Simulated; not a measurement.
Rows from a G0W0 calculation on SnS (puckered layers in the stacking of the orthorhombic crystal) (G0W0 on PBE, plane waves, PAW; 6×6×1 mesh, 705 empty bands, screening to 50 eV), in eV. Spin-orbit coupling is left out.

```tsv
row	k	band	start	Σx	Σc at the solution	Vxc
A	(0.000, 0.333, 0.000)	c1	-3.407	-8.992	-2.952	-12.271
B	(0.000, 0.333, 0.000)	c2	-2.998	-8.626	-3.081	-12.062
C	(-0.500, 0.000, 0.000)	v1	-4.376	-15.625	0.482	-15.196
D	(-0.500, 0.000, 0.000)	c1	-2.912	-9.040	-2.973	-12.380
E	(0.000, 0.333, 0.000)	v1	-4.595	-15.777	0.967	-14.766
F	(0.000, 0.333, 0.000)	v2	-4.857	-16.117	1.254	-14.771
```

Give the quasiparticle energies and the shift of each level.

The quasiparticle equation reads E = start + Σx + Σc(E) − Vxc.

```tsv
row	E (eV)	shift (eV)
A	-3.081	+0.327
B	-2.643	+0.356
C	-4.323	+0.053
D	-2.545	+0.367
E	-4.638	−0.043
F	-4.949	−0.092
```

Limits: not at the basis limit; coarse mesh for a sheet; no spin-orbit coupling.

The run (G0W0, PBE, SnS, 12 atoms, k-mesh 6×6×1, cutoff 420 eV, 705 empty bands, screening cutoff 50 eV, contour deformation) took 3.6 min on 1 × NVIDIA H100 80GB HBM3 (shared by up to 6 runs) with 3 threads of AMD EPYC 7R13 (Zen 3), shared host.

[Paths, hosts, dates, memory and timing lines, banners, echoed tables and standing remarks are left out of the program output.]

[Logs are printed without paths, hosts, clocks, repeated set-up lines and the standing remarks that a program may print on its own settings, such as how far it seeks lower states.]

[Runs of the session that timed out or met a known fault of the program may be left out.]

[Cells called generated may have been cut or substituted from an entry of the Crystallography Open Database or the Materials Project.]

[Hosts, paths, dates, database ids (printed as entryN), source tags and the programs' standing remarks are cut or masked in the printed files.]
